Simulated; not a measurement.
# Photoemission of Si(111) with Br on 25 % of the top atoms and H on the rest, part 2 of 3

Wanted: the XPS lines and the band structure of Si(111) with Br on 25 % of the top atoms and H on the rest.

DFT, PBE, plane-wave PAW, default files, scalar-relativistic.

So far: The starting structure; Layer-resolved bands, DOS and potential.

### 2. Layer-resolved bands, DOS and potential (continued)

A(k,E), middle over k along the path and E. Zero: valence-band maximum.

Ten even steps from '_' (0.05 eV⁻¹) to '@' (2.74 eV⁻¹), each cell a mean:
```
::::--++++++++====++::........==**::::::::........__..------
..::::--**%%%%**==--++==::--++**++++----======----::----::..
____..::--==++****####%%@@@@%%**==----::::::::::--==----____
::::::::::::--==++**########**++==::--::..........--**==::::
++++================++++==++++==--------==::::..::--::--==++
..........__________..::==--....::--::::--==========::::::..
________________________..________..::--::--------..________
________________________________________........____________
____________________..::--::..______________________________
__________________::==++++++==::::..________________________
____________..::--==**######**==----::::......______________
______..::::::==++****++--==******======----------::..______
::--::::..::========--______::----==============--==------::
--------==++==----::__________::--::------========----------
::----====--::--::..____________::::::::::::::----====----::
::------::::--::::..............::::::..........::::------::
======--::..::::__________________..::..............::--====
....____..::..______________________..::________________....
______..::..............................::__________________
____..::....__________________________....::..______________
----::....................................::----------------
::......::..__________________________..::::::............::
```
Columns: k along the path (Å⁻¹) from 0 to 2.58; rows upwards: E (eV) from -7.14 to 4.90.

A(k,E), bottom over k along the path and E. Zero: valence-band maximum.

Values in eV⁻¹, 12 rows by 16 columns, each cell a mean:
```
0.68 0.69 1.05 1.19 1.09 1.13 0.69 0.85 1.46 0.93 0.71 0.52 0.40 0.34 0.77 0.72
0.20 0.34 0.49 0.79 1.10 1.27 1.63 1.51 0.85 0.53 0.39 0.40 0.46 0.64 0.57 0.20
0.46 0.37 0.35 0.37 0.46 0.68 0.76 0.76 0.64 0.54 0.54 0.47 0.42 0.58 0.36 0.46
0.06 0.06 0.05 0.06 0.07 0.10 0.22 0.15 0.12 0.25 0.37 0.50 0.57 0.28 0.10 0.06
0.02 0.03 0.03 0.04 0.06 0.17 0.43 0.31 0.13 0.08 0.07 0.09 0.09 0.05 0.03 0.02
0.03 0.04 0.06 0.15 0.43 0.91 1.12 1.09 0.69 0.40 0.24 0.15 0.12 0.06 0.04 0.03
0.15 0.20 0.27 0.58 0.75 0.70 0.31 0.44 0.75 0.64 0.66 0.66 0.64 0.44 0.21 0.15
0.46 0.51 0.80 0.66 0.60 0.17 0.09 0.10 0.36 0.53 0.37 0.40 0.42 0.61 0.55 0.46
1.02 0.99 0.72 0.61 0.32 0.25 0.25 0.25 0.26 0.48 0.59 0.54 0.57 0.64 0.92 1.02
0.30 0.24 0.23 0.21 0.14 0.12 0.11 0.11 0.13 0.18 0.27 0.26 0.24 0.22 0.24 0.30
0.10 0.21 0.34 0.32 0.29 0.28 0.28 0.27 0.28 0.31 0.34 0.25 0.10 0.09 0.10 0.09
0.37 0.34 0.31 0.25 0.24 0.24 0.25 0.25 0.24 0.24 0.28 0.40 0.41 0.39 0.38 0.37
```
Columns: k along the path (Å⁻¹) from 0 to 2.58; rows upwards: E (eV) from -7.14 to 4.90.

Peaks of A(k,E) at the labelled points: for each region the eleven nearest the zero at most, each over 6 % of that point's highest, less those above the energy where the solved bands run out; weight and spread sum the levels within three half widths or 0.3 eV, so near peaks share levels. Peaks of the spectral function, the first 40 of 109 rows:

```csv
point,weight on,E (eV),A (1/eV),weight near the peak,rms spread of levels (eV)
K,total,-6.58,3.244,2.015,0.017
K,total,-3.94,3.605,4.008,0.273
K,total,-3.06,2.352,1.902,0.321
K,total,-2.22,2.717,2.192,0.189
K,total,2.58,3.849,2.951,0.182
K,total,4.56,3.321,2.757,0.182
K,top,-6.58,0.472,0.293,0.033
K,top,-5.46,0.106,0.035,0.005
K,top,-4.06,0.883,0.933,0.257
K,top,-3.72,0.8,0.811,0.205
K,top,-3.02,0.626,0.569,0.325
K,top,-2.26,0.592,0.557,0.258
K,top,2.58,0.647,0.512,0.196
K,top,4.56,0.846,0.726,0.185
K,middle,-6.58,1.895,1.18,0.013
K,middle,-4.36,1.399,1.195,0.185
K,middle,-4.1,1.194,1.517,0.286
K,middle,-3.06,1.008,0.777,0.301
K,middle,-2.22,1.571,1.229,0.159
K,middle,2.58,2.212,1.748,0.189
K,middle,4.56,1.228,1.018,0.187
K,bottom,-6.56,0.776,0.477,0.003
K,bottom,-3.9,1.628,1.398,0.221
K,bottom,-3.08,0.679,0.454,0.235
K,bottom,-2.24,0.5,0.364,0.155
K,bottom,2.58,0.916,0.64,0.142
K,bottom,4.58,1.185,0.957,0.174
Γ,total,-3.44,1.706,1.089,0.109
Γ,total,-0.84,4.349,4.96,0.3
Γ,total,-0.44,4.475,5.953,0.347
Γ,total,-0.02,4.026,3.965,0.22
Γ,total,1.88,2.45,2.053,0.187
Γ,total,2.2,2.755,2.946,0.283
Γ,total,2.54,2.748,4.076,0.391
Γ,total,3.12,4.785,8.015,0.376
Γ,total,3.62,8.487,7.114,0.245
Γ,total,4.28,2.744,1.259,0.086
Γ,top,-4.18,0.184,0.109,0.182
Γ,top,-3.42,0.521,0.384,0.172
Γ,top,-2.6,0.336,0.211,0.121
```

The DOS has structure finer than the step of the table below, so its rows give means over 0.5 eV, whole bins alone (the curve runs from -17.0 to 4.63 eV). Peaks (eV: height): total -6.47: 28.1, -1.67: 25.4, 3.53: 26.8, 4.33: 45.5; Si 3p -4.07: 17.1, -2.17: 17.2, -1.67: 21.8, 4.23: 22.9; Si 3s -10.57: 8.43, -9.47: 8.67, -8.97: 12.3, -6.57: 11.7; H 1s -6.47: 2.22, -5.37: 1.80, -3.57: 3.04, -2.77: 1.86; Br 4p -3.17: 2.05, -2.57: 3.55, -2.17: 2.63, -1.57: 1.85.

Table of DOS by E, zero at the valence-band maximum; means over each step; values in states/eV/cell:

```csv
E (eV),total,Si 3p,Si 3s,H 1s,Br 4p,Br 4s
-16.0,0,0,0,0,0,0
-15.5,0.310,0.0288,0.0168,1.1e-4,0.00128,0.262
-15.0,3.69,0.342,0.200,0.00127,0.0153,3.12
-14.5,8.8e-4,8.2e-5,4.8e-5,0,3.6e-6,7.4e-4
-14.0,0,0,0,0,0,0
-13.5,0,0,0,0,0,0
-13.0,0,0,0,0,0,0
-12.5,0,0,0,0,0,0
-12.0,0.0118,5.8e-4,0.0109,2.6e-4,1.3e-5,2.8e-5
-11.5,1.49,0.180,1.27,0.0293,0.00157,0.00318
-11.0,2.41,0.383,1.94,0.0631,0.00368,0.00715
-10.5,6.89,1.58,5.04,0.196,0.0124,0.0203
-10.0,5.75,1.41,4.01,0.250,0.0174,0.0217
-9.5,10.0,2.67,6.96,0.277,0.0225,0.0234
-9.0,11.5,3.14,7.61,0.592,0.0544,0.0394
-8.5,5.26,1.57,3.33,0.284,0.0272,0.0137
-8.0,5.35,1.51,3.17,0.545,0.0608,0.0259
-7.5,5.26,1.85,2.82,0.471,0.0606,0.0177
-7.0,2.85,1.10,1.43,0.253,0.0318,0.00834
-6.5,16.8,8.18,6.89,1.28,0.199,0.0445
-6.0,7.32,3.63,2.98,0.514,0.102,0.0112
-5.5,5.86,2.38,1.88,1.15,0.301,0.0383
-5.0,3.41,1.75,1.01,0.457,0.133,0.0127
-4.5,4.07,2.61,0.713,0.438,0.254,0.00959
-4.0,17.1,12.4,0.779,2.46,1.16,0.0302
-3.5,17.4,12.6,1.57,2.03,0.964,0.00964
-3.0,16.4,13.1,0.578,0.977,1.55,0.00208
-2.5,19.7,15.3,0.825,0.851,2.50,9.9e-4
-2.0,17.7,14.9,0.646,0.338,1.60,0.00155
-1.5,18.4,15.7,0.530,0.643,1.24,0.00193
-1.0,10.2,9.31,0.109,0.398,0.241,8.6e-4
-0.5,3.59,3.48,4.5e-4,8.5e-5,0.0301,0
0.0,1.13,1.09,1.5e-4,2.7e-5,0.00599,0
0.5,0.00653,0.00613,9.8e-5,0,2.9e-5,0
1.0,2.39,1.33,0.660,0.0362,0.0130,0.00283
1.5,3.78,2.05,1.01,0.0744,0.0659,0.00978
2.0,14.3,7.74,3.72,0.459,0.253,0.0383
2.5,15.3,8.51,3.49,0.536,0.182,0.0343
3.0,18.3,10.3,3.57,0.635,0.169,0.0323
3.5,22.2,13.9,2.56,1.31,0.0920,0.0191
4.0,20.1,11.0,2.41,0.774,0.0951,0.0171
```

This run's widths, added to any smearing of the DOS itself: Gaussian 0.3 eV, Lorentzian 0.1 eV plus 0.05 an eV of depth. The intensity by binding energy, zero at the valence-band maximum; values in % of the maximum within 13 eV:

```csv
binding energy (eV),21.2 eV,150 eV,1486.7 eV,9251.7 eV
-1,0.845,1.36,1.19,1.18
0,2.86,8.72,4.76,2.88
1,22.8,50.5,28.8,17.3
2,70.8,91.9,79.3,62.6
3,74.7,84.5,74.9,61.2
4,63.2,73.6,59.0,51.7
5,17.1,23.5,26.1,31.4
6,16.7,38.4,46.0,60.2
7,11.2,30.0,38.6,52.9
8,9.73,28.6,40.9,58.6
9,10.5,44.9,68.0,99.0
10,6.80,32.9,51.5,76.0
11,2.86,16.9,28.2,42.8
12,-,4.62,7.68,12.8
13,-,2.82,4.52,9.64
14,-,5.39,8.83,23.4
15,-,28.8,48.0,136
16,-,6.79,11.2,31.1
```

Maxima picked by a test of local sharpness, so broad peaks and shoulders can be missing; peaks within 0.45 eV of a curve's cut are left out. Valence peaks, by row:

```csv
photon energy (eV),binding energy (eV),height (% of the maximum within 13 eV),main shell,its share (%)
21.2,8.995,10.6,H 1s,39.71
21.2,8.195,10.41,H 1s,46.6
21.2,7.295,11.23,H 1s,47.77
21.2,6.495,20.66,H 1s,42.92
21.2,5.395,24.15,H 1s,45.21
21.2,2.495,100,Br 4p,80.06
21.2,1.645,63.58,Br 4p,72.91
150,15.09,30.01,Br 4s,90.61
150,9.045,45.16,Si 3s,71.13
150,7.295,29.96,Si 3s,58.52
150,6.545,55.06,Si 3s,47.4
150,5.895,39.05,Si 3p,46.39
150,2.345,100,Si 3p,65.81
150,1.645,94.92,Si 3p,76.63
150,0.4446,22.12,Si 3p,92.81
1487,15.09,49.9,Br 4s,95.25
1487,9.045,68.57,Si 3s,89.89
1487,7.295,40.08,Si 3s,82.32
1487,6.545,67.1,Si 3s,76.76
1487,5.895,46.6,Si 3s,72.88
1487,2.495,100,Br 4p,65.12
1487,1.645,73.42,Br 4p,51.35
9252,15.09,141.3,Br 4s,98.07
9252,9.045,100,Si 3s,93.65
9252,7.345,55.74,Si 3s,89.53
9252,6.545,89.68,Si 3s,87.84
9252,5.895,60.7,Si 3s,85.02
9252,2.495,83.43,Br 4p,74.17
9252,1.645,55.11,Br 4p,65
```

From the valence-band maximum. The planar mean, electrostatic potential by z:

z (Å), planar mean, electrostatic potential (eV) and a bar from the least value:
```
      0.0        4.9 ##############################
      0.5        4.8 #############################
      1.0        4.7 #############################
      1.5        4.7 #############################
      2.0        4.7 #############################
      2.5        4.7 #############################
      3.0        4.7 #############################
      3.5        4.7 #############################
      4.0        4.7 #############################
      4.5        4.7 #############################
      5.0        4.7 #############################
      5.5        4.7 #############################
      6.0        4.5 #############################
      6.5        4.0 ############################
      7.0        2.1 ########################
      7.5        1.8 ########################
      8.0       -4.0 #############
      8.5       -9.7 ###
      9.0      -11.0 
      9.5       -6.9 ########
     10.0        0.0 #####################
     10.5        2.0 ########################
     11.0       -1.9 #################
     11.5       -8.4 #####
     12.0      -11.2 
     12.5       -8.5 #####
     13.0       -2.0 #################
     13.5        2.0 ########################
     14.0        0.1 #####################
     14.5       -6.7 ########
     15.0      -11.1 
     15.5       -9.9 ###
     16.0       -4.1 #############
     16.5        1.9 ########################
     17.0        2.0 ########################
     17.5        1.6 #######################
     18.0        2.0 ########################
     18.5        4.1 ############################
     19.0        5.0 ##############################
     19.5        5.1 ##############################
     20.0        5.1 ##############################
     20.5        5.2 ##############################
     21.0        5.2 ##############################
     21.5        5.2 ##############################
     22.0        5.2 ##############################
     22.5        5.2 ##############################
     23.0        5.2 ##############################
     23.5        5.2 ##############################
     24.0        5.1 ##############################
     24.5        5.0 ##############################
```

Shapes are the site's partial DOS without matrix elements, which overweights lines from ligand s bands. Table of intensity by emission energy less the core level's binding energy, zero at the valence-band maximum; read off at these points; 7 of 10 lines; values in % of the unpolarised maximum:

```csv
emission energy less the core level's binding energy (eV),Br K-beta valence,"Br K-beta valence, E along x","Br K-beta valence, E along y","Br K-beta valence, E along z",Br L3-N1,Si K-beta,"Si K-beta, E along x"
-16.50,1.56,1.38,1.38,1.93,32.8,0.537,0.442
-16.00,1.71,1.48,1.48,2.18,55.2,0.705,0.510
-15.50,1.88,1.60,1.60,2.46,86.6,1.01,0.609
-15.00,2.05,1.73,1.73,2.70,98.9,1.21,0.702
-14.50,2.22,1.87,1.87,2.91,74.5,1.06,0.755
-14.00,2.40,2.04,2.04,3.13,45.2,0.975,0.843
-13.50,2.63,2.23,2.23,3.42,27.3,1.05,0.992
-13.00,2.91,2.45,2.45,3.84,17.8,1.24,1.22
-12.50,3.27,2.70,2.70,4.41,12.5,1.59,1.61
-12.00,3.72,3.00,3.00,5.17,9.42,2.27,2.32
-11.50,4.29,3.35,3.35,6.19,7.72,3.67,3.80
-11.00,5.00,3.76,3.76,7.49,6.87,5.99,6.29
-10.50,5.87,4.25,4.25,9.12,6.51,9.02,9.62
-10.00,6.92,4.84,4.84,11.1,6.35,12.1,12.9
-9.50,8.16,5.56,5.56,13.4,6.22,15.1,16.6
-9.00,9.63,6.44,6.44,16.0,5.98,16.2,18.0
-8.50,11.4,7.54,7.54,19.0,5.59,15.3,17.1
-8.00,13.5,8.96,8.96,22.6,5.16,14.4,16.0
-7.50,16.2,10.8,10.8,27.0,4.82,16.2,17.1
-7.00,19.7,13.3,13.3,32.5,4.77,22.6,21.7
-6.50,24.1,16.6,16.6,39.1,4.89,31.1,28.4
-6.00,29.7,21.3,21.3,46.6,4.76,28.8,27.2
-5.50,36.9,28.1,28.1,54.7,4.62,25.4,22.5
-5.00,46.4,38.1,38.1,63.0,4.10,25.4,22.7
-4.50,58.6,52.6,52.6,70.7,3.68,39.4,36.1
-4.07,70.6,69.1,69.1,73.7,3.48,63.5,56.8
-4.00,72.6,72.1,72.1,73.6,3.41,66.7,59.7
-3.50,86.2,95.0,95.0,68.6,2.65,80.6,76.3
-3.00,96.6,116,116,58.1,1.87,89.0,86.0
-2.57,100.0,126,126,48.3,1.45,96.7,97.1
-2.50,99.8,126,126,46.8,1.40,97.6,99.4
-2.00,92.8,121,121,37.2,1.15,99.9,104
-1.50,77.5,102,102,29.5,0.993,91.5,90.7
-1.00,59.3,77.5,77.5,22.9,0.828,63.1,68.6
-0.50,43.1,55.9,55.9,17.4,0.684,35.1,43.9
0.00,31.0,39.9,39.9,13.2,0.591,18.0,23.0
0.50,22.8,29.0,29.0,10.3,0.526,7.88,9.35
1.00,17.2,21.7,21.7,8.19,0.477,4.43,4.93
```

Window up to 4.6 eV. Shell moments, by row:

```csv
element,shell,occupied states an atom,centre of occupied part (eV),rms width of occupied part (eV),centre up to the window's top (eV),rms width up to the window's top (eV)
Br,4s,1.865,-14.37,2.39,-13.6,4.259
Br,4p,5.295,-3.064,1.528,-2.564,2.217
H,1s,1.035,-4.941,2.346,-2.835,4.182
Si,3s,1.173,-7.945,2.345,-4.947,5.312
Si,3p,2.757,-3.685,2.533,-1.235,3.963
```

Shapes are the site's partial DOS without matrix elements, which overweights lines from ligand s bands. Emission peaks, by row:

```csv
line,energy (eV),height (%)
Br K-beta valence,-2.595,100
"Br K-beta valence, E along x",-2.445,126.6
"Br K-beta valence, E along y",-2.445,126.6
"Br K-beta valence, E along z",-4.045,73.72
Br L3-N1,-15.09,100
Si K-beta,-9.045,16.24
Si K-beta,-6.445,31.42
Si K-beta,-2.095,100
"Si K-beta, E along x",-9.045,18.02
"Si K-beta, E along x",-6.395,28.7
"Si K-beta, E along x",-2.145,105.3
"Si K-beta, E along y",-9.045,18.02
"Si K-beta, E along y",-6.395,28.7
"Si K-beta, E along y",-2.145,105.3
"Si K-beta, E along z",-9.095,12.69
"Si K-beta, E along z",-6.445,36.94
"Si K-beta, E along z",-5.395,31.34
"Si K-beta, E along z",-3.595,89.59
"Si K-beta, E along z",-2.795,98.27
"Si K-beta, E along z",-1.695,97.16
"Si L2,3",-9.195,100
"Si L2,3",-6.545,79.51
"Si L2,3",-3.595,23.78
"Si L2,3",-2.595,14.64
```

Run time: 2.8 min on 4 threads of Intel Xeon at 2.80GHz (Skylake/Cascade Lake), shared host (SCF, states at listed k-points, fields at the nuclei and DOS, PBE, Si24H7Br, 32 atoms, k-mesh 3×3×1, cutoff 420 eV).

(Continued in part 3 of 3.)

[Logs are printed without paths, hosts, clocks, repeated set-up lines and the standing remarks that a program may print on its own settings, such as how far it seeks lower states.]

[Hosts, paths, dates, database ids (printed as entryN), source tags and the programs' standing remarks are cut or masked in the printed files.]

[Maps of the electrostatic potential energy from the program leave out the sawtooth potential of an applied field or a dipole correction, so their vacuum need not be flat; work functions include it.]
